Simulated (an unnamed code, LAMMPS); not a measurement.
# Molecular dynamics of glassy CaAl2SiO6 (130 atoms), part 2 of 2

Wanted: a short trajectory of glassy CaAl2SiO6 (130 atoms) with its pair distributions.

unnamed code; Kohn-Sham DFT, PBE, PAW (set soft_2), plane waves.

The cell: 26 Al, 13 Ca, 78 O and 13 Si. The quench rate of 10 K/ps far exceeds what a furnace or splat quench reaches. The network of bonds at the start is that of the classical potential that made the cell. Only the Γ point is sampled, in a cell whose shortest periodic width is 12 Å.

So far, density (g/cm³): step 5 (distances and neighbours late in the run) 2.90.

## 6. Single point at the last frame

The last frame is solved again with fuller output, to read the electronic structure of a thermally displaced geometry.

The input, input.yaml:

```yaml
crystal:
  lattice:
    - [11.7561, 0.0, 0.0]
    - [0.0, 11.7561, 0.0]
    - [0.0, 0.0, 11.7561]
  atoms:
    - { symbol: Al, position: [0.25765, 0.36182, 0.46029] }
    - { symbol: Al, position: [0.31923, 0.26277, 0.04034] }
    - { symbol: Al, position: [0.31463, 0.98349, 0.06222] }
    - { symbol: Al, position: [0.11145, 0.5888, 0.48922] }
    - { symbol: Al, position: [0.20941, 0.08153, 0.43683] }
    - { symbol: Al, position: [0.28057, 0.16632, 0.25542] }
    - { symbol: Al, position: [0.56177, 0.29414, 0.93395] }
    - { symbol: Al, position: [0.07469, 0.02312, 0.67719] }
    - { symbol: Al, position: [0.8566, 0.12535, 0.66164] }
    - { symbol: Al, position: [0.72517, 0.63135, 0.15822] }
    - { symbol: Al, position: [0.11662, 0.79332, 0.68956] }
    - { symbol: Al, position: [0.69956, 0.41947, 0.31638] }
    - { symbol: Al, position: [0.97514, 0.45462, 0.111] }
    - { symbol: Al, position: [0.97248, 0.39548, 0.38494] }
    - { symbol: Al, position: [0.07965, 0.87619, 0.95334] }
    - { symbol: Al, position: [0.51862, 0.37393, 0.53884] }
    - { symbol: Al, position: [0.47093, 0.15109, 0.4394] }
    - { symbol: Al, position: [0.48946, 0.73192, 0.5966] }
    - { symbol: Al, position: [0.54519, 0.49924, 0.76107] }
    - { symbol: Al, position: [0.33878, 0.95108, 0.59442] }
    - { symbol: Al, position: [0.5191, 0.22618, 0.19418] }
    - { symbol: Al, position: [0.84377, 0.03374, 0.91326] }
    - { symbol: Al, position: [0.72038, 0.06811, 0.15114] }
    - { symbol: Al, position: [0.08627, 0.29179, 0.64068] }
    - { symbol: Al, position: [0.32302, 0.53479, 0.65362] }
    - { symbol: Al, position: [0.08992, 0.98932, 0.18597] }
    - { symbol: Ca, position: [0.94367, 0.58234, 0.76492] }
    - { symbol: Ca, position: [0.58522, 0.0794, 0.69927] }
    - { symbol: Ca, position: [0.96024, 0.97931, 0.42023] }
    - { symbol: Ca, position: [0.06419, 0.67321, 0.24844] }
    - { symbol: Ca, position: [0.55441, 0.00891, 0.96523] }
    - { symbol: Ca, position: [0.81994, 0.85608, 0.63447] }
    [... 92 atom lines left out ...]
    - { symbol: Si, position: [0.6396, 0.9411, 0.35266] }
    - { symbol: Si, position: [0.77361, 0.37647, 0.67026] }
    - { symbol: Si, position: [0.2158, 0.43198, 0.20772] }
    - { symbol: Si, position: [0.93674, 0.20708, 0.21503] }
    - { symbol: Si, position: [0.45239, 0.81185, 0.20293] }
    - { symbol: Si, position: [0.3006, 0.77446, 0.39974] }
kpoints:
  mp_grid: { grid: [1, 1, 1] }
hamiltonian:
  xc: pbe
scf:
  occupations: { method: fixed }
output:
  forces: true
  stress: true
  populations: true
  dos:
    method: { smearing: { sigma: 0.15 } }
    de: 0.1
    projected: { site_lists: { Al: [Al], Ca: [Ca], O: [O], Si: [Si] } }
  eigenvalues: true
  write_density: true
  write_potential: true
  volumetric_format: npy
  elf: true
```

Started as:

```sh
$ dft run input.yaml --threads 4 --pin off --max-ram 8192MiB --backend cpu --events-out ev --progress --plain --runs-dir out
```

Wall time 72 s (4 threads of Arm Neoverse N1, shared host); peak memory 2.4 GiB.

The run gave:

| Item | Value |
| --- | --- |
| free energy | -90290.0721 eV |
| free energy per atom | -694.5390 eV/atom |
| SCF cycles | 9 |
| pressure | -0.6757 GPa |
| r.m.s. force component | 0.9905 eV/Å |
| longest force | 3.927 eV/Å |
| Fermi energy | 5.379 eV |
| gap (highest filled to lowest empty level) | 3.113 eV |
| spilling of the projection | 0.0118 |

Neighbours are counted within 2.27 Å (O-Al), 2.98 Å (O-Ca), 2.16 Å (O-Si), the cutoffs taken from the dynamics.

Length of the force by element and coordination:

| element | coordination | atoms | mean length of the force (eV/Å) | spread | least | most |
| --- | --- | --- | --- | --- | --- | --- |
| Al | all | 26 | 1.58 | 0.714 | 0.445 | 2.84 |
| Al | 4 | 22 | 1.52 | 0.685 | 0.445 | 2.79 |
| Al | 5 | 4 | 1.95 | 0.756 | 0.868 | 2.84 |
| Ca | all | 13 | 0.781 | 0.311 | 0.347 | 1.40 |
| Ca | 5 | 4 | 0.764 | 0.377 | 0.476 | 1.40 |
| Ca | 6 | 6 | 0.706 | 0.219 | 0.347 | 1.05 |
| Ca | 7 | 2 | 1.04 | 0.343 | 0.694 | 1.38 |
| Ca | 8 | 1 | 0.792 | 0 | 0.792 | 0.792 |
| O | all | 78 | 1.44 | 0.731 | 0.138 | 3.27 |
| O | 2 | 10 | 1.36 | 0.850 | 0.340 | 3.27 |
| O | 3 | 54 | 1.42 | 0.718 | 0.138 | 3.17 |
| O | 4 | 14 | 1.55 | 0.672 | 0.708 | 3.19 |
| Si | all | 13 | 2.54 | 0.825 | 1.31 | 3.93 |

Löwdin charges by element and coordination (they lack the spilled electrons, 0.066 e an atom on average):

```csv
element,coordination,atoms,mean charge (e),spread,least,most
Al,all,26,1.27,0.0345,1.20,1.34
Al,4,22,1.27,0.0349,1.20,1.34
Al,5,4,1.27,0.0323,1.23,1.32
Ca,all,13,1.79,0.013,1.77,1.82
Ca,5,4,1.78,0.006,1.77,1.79
Ca,6,6,1.79,0.0087,1.77,1.80
Ca,7,2,1.81,0.0017,1.81,1.82
Ca,8,1,1.81,0,1.81,1.81
O,all,78,-0.887,0.0736,-1.12,-0.731
O,2,10,-0.804,0.0317,-0.865,-0.731
O,3,54,-0.885,0.058,-1.02,-0.784
O,4,14,-0.954,0.0839,-1.12,-0.846
Si,all,13,1.65,0.0441,1.56,1.71
```

Density of states as counts of states in windows of 1 eV (from the Fermi level), total and the larger projections:

```csv
from (eV),to (eV),total,O p,Al p,O s
-18,-17,49.5,0.5,4.0,37.6
-17,-16,34.3,0.3,2.7,27.4
-16,-15,13.4,0.1,1.3,10.9
-15,-10,0.0,0.0,0.0,0.0
-10,-9,0.4,0.3,0.0,0.0
-9,-8,8.0,5.4,0.1,0.5
-8,-7,14.1,9.8,0.4,0.8
-7,-6,31.4,23.2,1.3,0.9
-6,-5,42.6,32.7,2.5,1.2
-5,-4,61.0,49.3,4.5,1.6
-4,-3,80.1,69.0,4.5,1.6
-3,-2,92.5,84.6,2.8,1.0
-2,-1,94.6,89.1,1.4,0.6
-1,0,42.1,40.1,0.6,0.2
0,1,1.3,1.2,0.0,0.0
1,2,0.0,0.0,0.0,0.0
2,3,0.3,0.0,0.0,0.1
3,4,1.8,0.1,0.1,0.5
4,5,13.6,1.8,2.0,1.4
```

With fixed occupations the program's Fermi level is the highest filled level; weight inside the gap is the broadening of levels at its edges.

Between -26 and -18 eV lie 137 more states.

The levels nearest the highest filled one (over half full), pooled over k-points and spins:

```csv
level less the highest filled one (eV),occupation
-0.481,2
-0.441,2
-0.353,2
-0.217,2
-0.143,2
0,2
3.11,0
4.23,0
4.37,0
4.58,0
4.75,0
4.81,0
```

Valence density in the ac plane at fractional y = 0.065, with atoms of Al and Ca and O and Si within 0.2 Å of it. It is the smooth field of the valence electrons, not physical close to the nuclei.

Ten steps, logarithmic in the rise over the least value, from '0' (0.0 e/Å³) to '9' (6.4 e/Å³), each cell a mean:
```
000000001122210146764212222212110
000111112233210135653101121112211
002455433343310012321000122212210
013688653233210012221001344432100
014788653244431012222112577642100
123465433467763113566423688742111
332232222479985226899632456532123
432111001368974226899631233322223
333332100134542013676410123432222
245664210122221000121001356753211
258996321245642100000001368864211
257986422479974211233211357753101
234554212479985323577531123332122
211222111356653235899742111111233
210122322222221124788641000012333
100135654210000012344321100012332
101247885310000000111112221012222
111247875310000000000122321001111
233234443211000000112222222100011
454322211222100002344321111100013
565321112345420013566531112100024
444211112466531013565432222100012
111111112355421012343223432100001
000000001222210024553223332210000
```
Columns run along a (11.8 Å), rows up along c (11.8 Å). Atoms in or near the plane, at fractional coordinates: Al at (0.21, 0.44), Al at (0.72, 0.15), Ca at (0.59, 0.70), O at (0.10, 0.54), O at (0.59, 0.42), O at (0.36, 0.49), O at (0.36, 0.71), Si at (0.28, 0.83).

Electrostatic potential energy in the ac plane at fractional y = 0.065, with atoms of Al and Ca and O and Si within 0.2 Å of it. With pseudopotentials it is smooth inside the atoms' cores, unlike the true potential.

Ten even steps from '0' (-33 eV) to '9' (11 eV), each cell a mean:
```
999999999999999863136899986556899
999999988889999875357899875565689
999988864347899988788999975555689
999622530004899999999999987667899
999511430004899998888899854689999
988767864343479987434689721589999
765568888840028974000379976777888
655557899962149974000378997655788
755568999998899987434689998656788
986569999999999998888899986578899
982006999997789999999999961059999
983015667840038999999999985589999
898765565640028888755899999999888
889875675687788778200499999998877
889886555789998888512699999999888
999997667899999999998999999999999
999994127889999999999999999999999
998885247889999999999998899999999
987788888889999999999876678999999
876678999999999999998756656899999
877788999888999999856657756899999
999999998866899999877865567999999
999999998777899998888988889999999
999999998888899876567899999888999
```
Columns run along a (11.8 Å; values clipped at the 3rd and 97th percentile), rows up along c (11.8 Å). Atoms in or near the plane, at fractional coordinates: Al at (0.21, 0.44), Al at (0.72, 0.15), Ca at (0.59, 0.70), O at (0.10, 0.54), O at (0.59, 0.42), O at (0.36, 0.49), O at (0.36, 0.71), Si at (0.28, 0.83).

Mean Löwdin charges: Al +1.27, Ca +1.79, O -0.89, Si +1.65 e (they miss 1.2 % of the electrons, so they add up to more than the cell's charge).

Local excerpt of 13 atoms (numbers count through the whole input) about O51, which has 4 bonded neighbours where the commonest count for O is 3; x, y, z are measured from there.

```
atom      x      y      z  distance (Å)  bonds  Löwdin charge (e)     Fx     Fy  Fz (eV/Å)
 O51   0.00   0.00   0.00          0.00      4              -0.95   0.40  -1.16       0.35
Al16  -0.13   1.70  -0.18          1.72      4               1.25  -1.04   0.82      -0.83
Al17  -0.70  -0.92  -1.34          1.77      4               1.32   0.18  -0.92      -0.48
Ca28   0.65  -1.76   1.71          2.54      5               1.79   0.21  -0.39      -1.33
 O47   0.76  -2.09  -1.57          2.72      3              -0.87  -0.39   1.60       0.49
O107  -1.49   1.91  -1.30          2.75      3              -0.94   0.80  -0.45      -1.36
 O48  -2.01  -1.91  -0.75          2.87      3              -0.85  -0.62   0.10       0.07
Ca38  -1.85   0.61   2.22          2.95      8               1.81   0.68   0.23       0.33
 O62  -0.98   2.59   1.06          2.97      4              -0.89   0.90  -0.30       1.11
 O58   1.33   2.00   1.76          2.98      2              -0.81  -0.03  -0.14      -0.36
 O84   1.21   2.60  -0.88          3.00      3              -0.81   0.64   1.62      -0.36
Ca39   2.62  -0.49  -1.54          3.07      6               1.80   0.30   0.01       0.17
 O72   3.03   0.22   0.84          3.15      3              -0.85  -0.79   1.17      -1.03
```

The column of bonds counts only the pairs O-Al within 2.27 Å, O-Ca within 2.98 Å, O-Si within 2.16 Å; other neighbours, such as metal atoms beside each other in a compound, aren't counted, and periodic images can show an atom twice.

## 7. Summary of results

| Item | Value |
| --- | --- |
| mean temperature, second half | 609.2 K |
| temperature swing, second half | 37.75 K |
| slope of the conserved energy against time, by least squares | -0.057 meV/atom/ps |
| free energy per atom | -694.5390 eV/atom |
| pressure | -0.6757 GPa |
| r.m.s. force component | 0.9905 eV/Å |
| gap (highest filled to lowest empty level) | 3.113 eV |
| wall time of the 3 DFT runs | 65 min |

What this shows: Over the second half of 170 fs the temperature averages 609 K with swings of 38 K r.m.s. The conserved energy stays within 0.12 meV/atom, peak to peak. The count of bonds goes from 241 in the first frame to 238 in the last, by one set of cutoffs: 9 pairs passed out of them and 6 came within. The run spans 0.17 ps, too short for its means to be equilibrium values. Counting bonds as in the table, 85 % of Al atoms have 4, 46 % of Ca atoms have 6, 69 % of O atoms have 3 and all Si atoms have 4 bonded neighbours. 69 % of the oxygens bridge two formers (Si and Al) and 13 % are non-bridging; 18 % join three. Between filled and empty levels lie 3.11 eV (at Γ alone); a semilocal functional tends to put such gaps too low. In a disordered cell it changes from sample to sample, and tail or defect levels can set it.

What to keep in mind: The network of bonds at the start is that of the classical potential that made the cell; in DFT 9 of its 241 bonded pairs passed out of the cutoffs and 6 came within them. The pressure of a single frame lacks the kinetic term, about 0.67 GPa here.

Calculation beside experiment:

```csv
quantity,measured,this cell,difference,method of the measurement
nearest Si–O distance,1.6 Å,1.66 Å,+3.7 %,"high-energy XRD, Gaussian fit to PDF"
nearest Al–O distance,1.75 Å,1.8 Å,+2.9 %,"high-energy XRD, Gaussian fit to PDF"
number of O about Al,3.95,4.15,+5.2 %,"high-energy XRD, Gaussian fit to PDF"
nearest Ca–O distance,2.34 Å,2.37 Å,+1.3 %,"high-energy XRD, Gaussian fit to PDF"
number of O about Ca,5.3,6,+13.2 %,"high-energy XRD, Gaussian fit to PDF"
```

The cell differs from the measured distances by up to 3.7 % and neighbour counts by up to 13.2 %. Distances of this cell are positions of the first main peak of g(r), or bond means where the peak is narrow; means over all bonds within a cutoff lie farther out for broad shells. The network comes from the model that made the cell; in DFT 9 of its 241 bonded pairs passed out of the cutoffs and 6 came within them. Our coordination numbers hang on a cutoff, and experiments count neighbours in their own ways.

[Logs are printed without paths, hosts, clocks, repeated set-up lines and the standing remarks that a program may print on its own settings, such as how far it seeks lower states.]

[Hosts, paths, dates, database ids (printed as entryN), source tags and the programs' standing remarks are cut or masked in the printed files.]
